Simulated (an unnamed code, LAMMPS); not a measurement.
# Relaxing glassy 40SiO2-28Al2O3-16Li2O-16SrO (mol %) (85 atoms), part 2 of 3

Aim: bring glassy 40SiO2-28Al2O3-16Li2O-16SrO (mol %) (85 atoms) to a nearby minimum of the energy and see what moves.

unnamed code; Kohn-Sham DFT, revPBE, PAW (set soft_2), plane waves.

The cell: 10 Si, 14 Al, 8 Li, 4 Sr and 49 O. The quench rate of 6 K/ps is many orders above laboratory rates. The network of bonds at the start is that of the classical potential that made the cell. Sampling is at Γ alone, for a cell whose shortest periodic width is 10 Å.

So far. Step 3 (Single point at the start): Neighbours are counted within 2.19 Å (O-Al), 2.08 Å (O-Si), 2.33 Å (O-Li), 3.27 Å (O-Sr).

## Step 4: Relaxation

The atoms are relaxed in the fixed cell, aiming at the force tolerance of the input.

The input, input.yaml:

```yaml
crystal:
  lattice:
    - [10.3272, 0.0, 0.0]
    - [0.0, 10.3272, 0.0]
    - [0.0, 0.0, 10.3272]
  atoms:
    [... the 85 atom lines of step 3 ...]
kpoints:
  mp_grid: { grid: [1, 1, 1] }
hamiltonian:
  xc: revpbe
scf:
  occupations: { method: fixed }
output:
  forces: true
relax:
  f_tol: 0.05
  max_steps: 120
```

The run is started by

```console
> dft run input.yaml --threads 4 --pin off --max-ram 8192MiB --backend cpu --events-out ev --progress --plain --runs-dir out
```

Numbers of over 12 decimals in the logs are rounded to 6 here.

The program printed:

```text
[...]
Crystal: 85 atoms, lattice volume = 1101.407 Å³
Basis set: ecut = 420 eV, 21559 PW (Γ), exchange–correlation on 144×144×144 points (8 copies of the dense FFT grid, shifted against one another)
Bands: 305, of which v1, the nominal top of the filled ones, is band 220 counted from 1 (219 counted from 0)
Symmetry: 1 space group operations
[...]
k-points: 1
[...]
SCF iter   1: F=—  HF=-57749.727127 eV  |F-HF|=—  |Δ(HF+E_count)|=         —  Δρ=3.71e-3  dr2=1.78e-1  ethr=1.77e-3  ⟨swp⟩=6.0  Hψ=1073  notcnv=0  defer=83
[...]
SCF iter   7: F=-57749.727089 eV  HF=-57749.727087 eV  |F-HF|=2.09e-6  |Δ(HF+E_count)|=   3.14e-5  Δρ=1.87e-5  dr2=3.59e-6  ethr=3.57e-9  ⟨swp⟩=3.0  Hψ=722  notcnv=0
SCF 1 converged in 7 iterations: F = -57749.727089 eV  dr2 = 3.59e-6
[...]
relax step   1: F+E_penalty+E_count = -57749.72708919 eV  Δ(F+E_penalty+E_count) = +0.000e0 eV  max|allowed force component| = 2.678e0 eV/Å  Δτ_max = 0.0000 Å  (7 SCF iters, dr2 threshold 6.25e-5 eV, accepted)
[... from here on, the SCF cycles and remarks between the steps are left out ...]
relax step   2: F+E_penalty+E_count = -57751.67819342 eV  Δ(F+E_penalty+E_count) = -1.951e0 eV  max|allowed force component| = 1.128e0 eV/Å  Δτ_max = 0.1993 Å  (6 SCF iters, dr2 threshold 1.00e-4 eV, accepted)
relax step   3: F+E_penalty+E_count = -57752.68667920 eV  Δ(F+E_penalty+E_count) = -1.008e0 eV  max|allowed force component| = 6.359e-1 eV/Å  Δτ_max = 0.1287 Å  (6 SCF iters, dr2 threshold 7.95e-5 eV, accepted)
relax step   4: F+E_penalty+E_count = -57752.97626778 eV  Δ(F+E_penalty+E_count) = -2.896e-1 eV  max|allowed force component| = 3.806e-1 eV/Å  Δτ_max = 0.2000 Å  (6 SCF iters, dr2 threshold 7.17e-5 eV, accepted)
relax step   5: F+E_penalty+E_count = -57753.07439582 eV  Δ(F+E_penalty+E_count) = -9.813e-2 eV  max|allowed force component| = 1.705e-1 eV/Å  Δτ_max = 0.0433 Å  (6 SCF iters, dr2 threshold 4.60e-5 eV, accepted)
relax step   6: F+E_penalty+E_count = -57753.11646454 eV  Δ(F+E_penalty+E_count) = -4.207e-2 eV  max|allowed force component| = 2.817e-1 eV/Å  Δτ_max = 0.2000 Å  (7 SCF iters, dr2 threshold 5.83e-6 eV, accepted)
relax step   7: F+E_penalty+E_count = -57753.15307270 eV  Δ(F+E_penalty+E_count) = -3.661e-2 eV  max|allowed force component| = 8.548e-2 eV/Å  Δτ_max = 0.0978 Å  (6 SCF iters, dr2 threshold 1.59e-5 eV, accepted)
relax step   8: F+E_penalty+E_count = -57753.07974731 eV  Δ(F+E_penalty+E_count) = +7.333e-2 eV  max|allowed force component| = 4.821e-1 eV/Å  Δτ_max = 0.2000 Å  (10 SCF iters, rejected (line search))
relax step   9: F+E_penalty+E_count = -57753.16953780 eV  Δ(F+E_penalty+E_count) = -1.647e-2 eV  max|allowed force component| = 5.982e-2 eV/Å  Δτ_max = 0.0644 Å  (9 SCF iters, accepted)
relax step  10: F+E_penalty+E_count = -57753.16900848 eV  Δ(F+E_penalty+E_count) = +5.293e-4 eV  max|allowed force component| = 1.249e-1 eV/Å  Δτ_max = 0.1000 Å  (9 SCF iters, rejected (line search))
relax step  11: F+E_penalty+E_count = -57753.17655836 eV  Δ(F+E_penalty+E_count) = -7.021e-3 eV  max|allowed force component| = 4.831e-2 eV/Å  Δτ_max = 0.0483 Å  (8 SCF iters, accepted)
SCF converged after 8 iterations
Free energy (F): -57753.176558 eV
[...]
Internal energy: -57753.176558 eV  (E = F + TS)
E sigma→0 (E₀):  -57753.176558 eV
Fermi energy:    3.891392 eV
[...]
--- Forces (eV/Å), atoms counted from 1 ---
  atom   1  Si     0.00572340     0.00149628    -0.01497902
  atom   2  Si     0.00738674    -0.00265780     0.00213567
  atom   3  Si     0.03582229    -0.01568370    -0.04830748
  atom   4  Si     0.00328286     0.00323113     0.02236071
  atom   5  Si     0.00403273     0.01920257    -0.00435728
  atom   6  Si     0.01372190     0.01225055     0.01821386
  atom   7  Si     0.00105661    -0.00016184    -0.01068241
  atom   8  Si     0.00345169    -0.00671142     0.01705274
  atom   9  Si     0.00347016    -0.02168349    -0.01181076
  atom  10  Si     0.01685220    -0.00340451    -0.00823216
  atom  11  Al     0.00631899    -0.00891388    -0.01047139
  atom  12  Al     0.01868055     0.00442872    -0.01054677
  atom  13  Al     0.00841562    -0.00540051    -0.00224290
  atom  14  Al     0.00671892     0.01307559    -0.00763558
[...]
atom  84  O     -0.03083876     0.01962596     0.00220251
  atom  85  O     -0.01113403    -0.00033298    -0.00000578
  max |Σ_I F_I| component: 6.79e-5 eV/Å
--- Relaxed structure (11 steps of the walk, 9 accepted, 0 SCFs on fresh bases) ---
  F+E_penalty+E_count = -57753.17655836 eV   max|allowed force component| = 4.831e-2 eV/Å
  atoms:
    - { symbol: Si, position: [0.805334, 0.447391, 0.478052] }
    - { symbol: Si, position: [0.539516, 0.731572, 0.170239] }
    - { symbol: Si, position: [0.971135, 0.778392, 0.116018] }
    - { symbol: Si, position: [0.455229, 0.271337, 0.721538] }
[...]
- { symbol: O, position: [0.622158, 0.785052, 0.296936] }
```

Elapsed: 46 s, on 4 threads of Intel Xeon Platinum 8375C at 2.90GHz (Ice Lake), shared host; peak memory 1.4 GiB; 2.8 min of CPU time.

Step by step:

| step | energy less that of the first step (eV) | largest force component (eV/Å) |
| --- | --- | --- |
| 1 | 0.0000 | 2.6784 |
| 2 | -1.9511 | 1.1281 |
| 3 | -2.9596 | 0.6359 |
| 4 | -3.2492 | 0.3806 |
| 5 | -3.3473 | 0.1705 |
| 6 | -3.3894 | 0.2817 |
| 7 | -3.4260 | 0.0855 |
| 8 | -3.3527 | 0.4821 |
| 9 | -3.4424 | 0.0598 |
| 10 | -3.4419 | 0.1249 |
| 11 | -3.4495 | 0.0483 |

Relaxation steps 8, 10 were tried and not accepted.

The atoms that moved most (Å):

| atom | dx | dy | dz | length |
| --- | --- | --- | --- | --- |
| O59 | 0.228 | -0.223 | -0.121 | 0.341 |
| Li28 | -0.203 | -0.052 | 0.234 | 0.313 |
| O58 | -0.225 | -0.210 | -0.019 | 0.308 |
| Sr36 | 0.261 | 0.020 | -0.120 | 0.289 |
| O69 | -0.207 | 0.033 | 0.145 | 0.255 |
| O73 | -0.039 | 0.120 | 0.216 | 0.251 |
| O41 | -0.204 | -0.126 | -0.010 | 0.239 |
| Li30 | -0.159 | 0.119 | -0.093 | 0.219 |

The relaxation changed the energy by -40.6 meV/atom, and atoms moved by 0.14 Å r.m.s., 0.34 Å at most.

## Step 5: Local order after relaxation

Bonds before and after, by the cutoffs listed below:

| pair | bonds before | bonds after | mean before (Å) | mean after (Å) | spread before (Å) | spread after (Å) |
| --- | --- | --- | --- | --- | --- | --- |
| O-Al | 57 | 57 | 1.779 | 1.803 | 0.080 | 0.060 |
| O-Si | 40 | 40 | 1.615 | 1.651 | 0.027 | 0.029 |
| O-Li | 31 | 32 | 2.117 | 2.077 | 0.191 | 0.197 |
| O-Sr | 26 | 27 | 2.723 | 2.665 | 0.195 | 0.208 |

Density 2.79 g/cm³, 12.96 Å³ an atom.

g(r), total and by pair (bins of 0.2 Å):

| r (Å) | total | O-O | O-Al | O-Si | O-Li | O-Sr | Al-Al |
| --- | --- | --- | --- | --- | --- | --- | --- |
| 1.50 | 0.05 | 0.00 | 0.00 | 0.36 | 0.00 | 0.00 | 0.00 |
| 1.70 | 2.99 | 0.00 | 6.60 | 12.80 | 0.00 | 0.00 | 0.00 |
| 1.90 | 1.32 | 0.00 | 4.51 | 0.00 | 4.29 | 0.00 | 0.00 |
| 2.10 | 0.31 | 0.00 | 0.15 | 0.00 | 2.60 | 0.00 | 0.00 |
| 2.30 | 0.16 | 0.00 | 0.00 | 0.00 | 1.25 | 0.41 | 0.00 |
| 2.50 | 0.38 | 0.22 | 0.10 | 0.00 | 0.34 | 3.90 | 0.00 |
| 2.70 | 1.48 | 3.46 | 0.08 | 0.00 | 0.30 | 2.52 | 0.00 |
| 2.90 | 1.31 | 2.59 | 0.15 | 0.00 | 0.77 | 1.08 | 1.51 |
| 3.10 | 1.11 | 1.41 | 0.26 | 0.18 | 0.47 | 0.71 | 3.18 |
| 3.30 | 0.94 | 0.64 | 0.77 | 0.32 | 0.61 | 0.20 | 2.07 |
| 3.50 | 0.74 | 0.68 | 0.88 | 0.73 | 1.10 | 0.36 | 1.10 |
| 3.70 | 0.93 | 0.80 | 1.07 | 1.44 | 0.90 | 0.98 | 0.32 |
| 3.90 | 0.99 | 0.61 | 1.35 | 1.47 | 1.26 | 1.62 | 0.28 |
| 4.10 | 1.05 | 0.74 | 1.53 | 1.54 | 1.26 | 0.40 | 0.26 |
| 4.30 | 1.20 | 0.62 | 1.80 | 2.12 | 1.44 | 1.32 | 0.47 |
| 4.50 | 1.23 | 0.69 | 1.87 | 1.68 | 1.55 | 1.54 | 0.87 |
| 4.70 | 0.90 | 0.94 | 0.85 | 0.81 | 0.87 | 1.42 | 0.60 |
| 4.90 | 0.93 | 1.20 | 0.69 | 0.74 | 0.89 | 0.84 | 1.29 |
| 5.10 | 1.08 | 1.60 | 0.62 | 0.66 | 0.64 | 1.21 | 1.36 |

Bonds by pair of elements; cutoffs follow the first minimum of g(r), held within bounds set by covalent radii, and pairs that aren't listed don't count as bonded:

| pair A-B | cutoff (Å) | bonds | mean length (Å) | spread (Å) | shortest (Å) | B about A | A about B |
| --- | --- | --- | --- | --- | --- | --- | --- |
| O-Al | 2.33 | 57 | 1.80 | 0.06 | 1.71 | 1.16 | 4.07 |
| O-Si | 2.08 | 40 | 1.65 | 0.029 | 1.59 | 0.816 | 4 |
| O-Li | 2.58 | 32 | 2.08 | 0.197 | 1.82 | 0.653 | 4 |
| O-Sr | 3.27 | 27 | 2.67 | 0.208 | 2.33 | 0.551 | 6.75 |

How many atoms have how many bonded neighbours:

| element | mean | 2 | 3 | 4 | 5 | 7 | 8 |
| --- | --- | --- | --- | --- | --- | --- | --- |
| Al | 4.07 | 0 | 0 | 13 | 1 | 0 | 0 |
| Li | 4 | 0 | 1 | 6 | 1 | 0 | 0 |
| O | 3.18 | 6 | 29 | 13 | 1 | 0 | 0 |
| Si | 4 | 0 | 0 | 10 | 0 | 0 | 0 |
| Sr | 6.75 | 0 | 0 | 0 | 1 | 2 | 1 |

Bond angles (no mean is given where the spread exceeds 20°):

| angle | count | mean (°) | spread (°) |
| --- | --- | --- | --- |
| O-Al-O | 88 | 109 | 11.6 |
| O-Sr-O | 80 | - | - |
| O-Si-O | 60 | 109 | 4.1 |
| O-Li-O | 49 | - | - |
| Al-O-Si | 33 | 135 | 17 |

Oxygen atoms by the number of network formers (Si, P, Ge, B, Al, As, Ga) bound to them:

| network formers bound to O | O atoms | per cent |
| --- | --- | --- |
| 0 | 0 | 0 |
| 1 | 7 | 14.3 |
| 2 | 36 | 73.5 |
| 3 | 6 | 12.2 |

Network units: each former by its oxygen neighbours and how many of them bridge to another former:

| former | O neighbours | bridging O | atoms |
| --- | --- | --- | --- |
| Si | 4 | 3 | 5 |
| Si | 4 | 4 | 5 |
| Al | 4 | 3 | 2 |
| Al | 4 | 4 | 11 |
| Al | 5 | 5 | 1 |

Bond length by coordination (bonds to H left out):

| element | coordination | atoms | mean bond length (Å) |
| --- | --- | --- | --- |
| Al | 4 | 13 | 1.79 |
| Al | 5 | 1 | 1.89 |
| Li | 3 | 1 | 1.88 |
| Li | 4 | 6 | 2.08 |
| Li | 5 | 1 | 2.19 |
| O | 2 | 6 | 1.68 |
| O | 3 | 29 | 1.93 |
| O | 4 | 13 | 2.09 |
| O | 5 | 1 | 2.07 |
| Sr | 5 | 1 | 2.55 |
| Sr | 7 | 2 | 2.67 |
| Sr | 8 | 1 | 2.74 |

Rings of the network by King's shortest-path rule, up to 12 atoms, one path for each pair of neighbours; H, halogens, alkali and alkaline-earth atoms are left out, and the last column divides by all other atoms, bonded or not:

| ring size (atoms) | rings | per network atom |
| --- | --- | --- |
| 4 | 1 | 0.014 |
| 6 | 2 | 0.027 |
| 8 | 8 | 0.11 |
| 10 | 12 | 0.164 |
| 12 | 13 | 0.178 |

First main peaks of g(r), for some of the pairs, lie near 2.8 Å (O-O), 1.8 Å (O-Al), 1.6 Å (O-Si), 2.0 Å (O-Li), 2.6 Å (O-Sr) and 3.2 Å (Al-Al). Counting bonds as in the table, 93 % of Al atoms have 4, 75 % of Li atoms have 4, 59 % of O atoms have 3 and all Si atoms have 4 bonded neighbours. The O-Al-O angle averages 109° with a spread of 12°. 74 % of the oxygens bridge two formers (Si and Al) and 14 % are non-bridging; 12 % join three. The commonest Al unit has 4 oxygens, 4 of them shared with other formers (11 of 14 atoms). Rings of 12 atoms are the most common (36 % of those counted); sizes run from 4 to 12, where the search stops.

[end of part 2 of 3]

[Logs are printed without paths, hosts, clocks, repeated set-up lines and the standing remarks that a program may print on its own settings, such as how far it seeks lower states.]

[Hosts, paths, dates, database ids (printed as entryN), source tags and the programs' standing remarks are cut or masked in the printed files.]
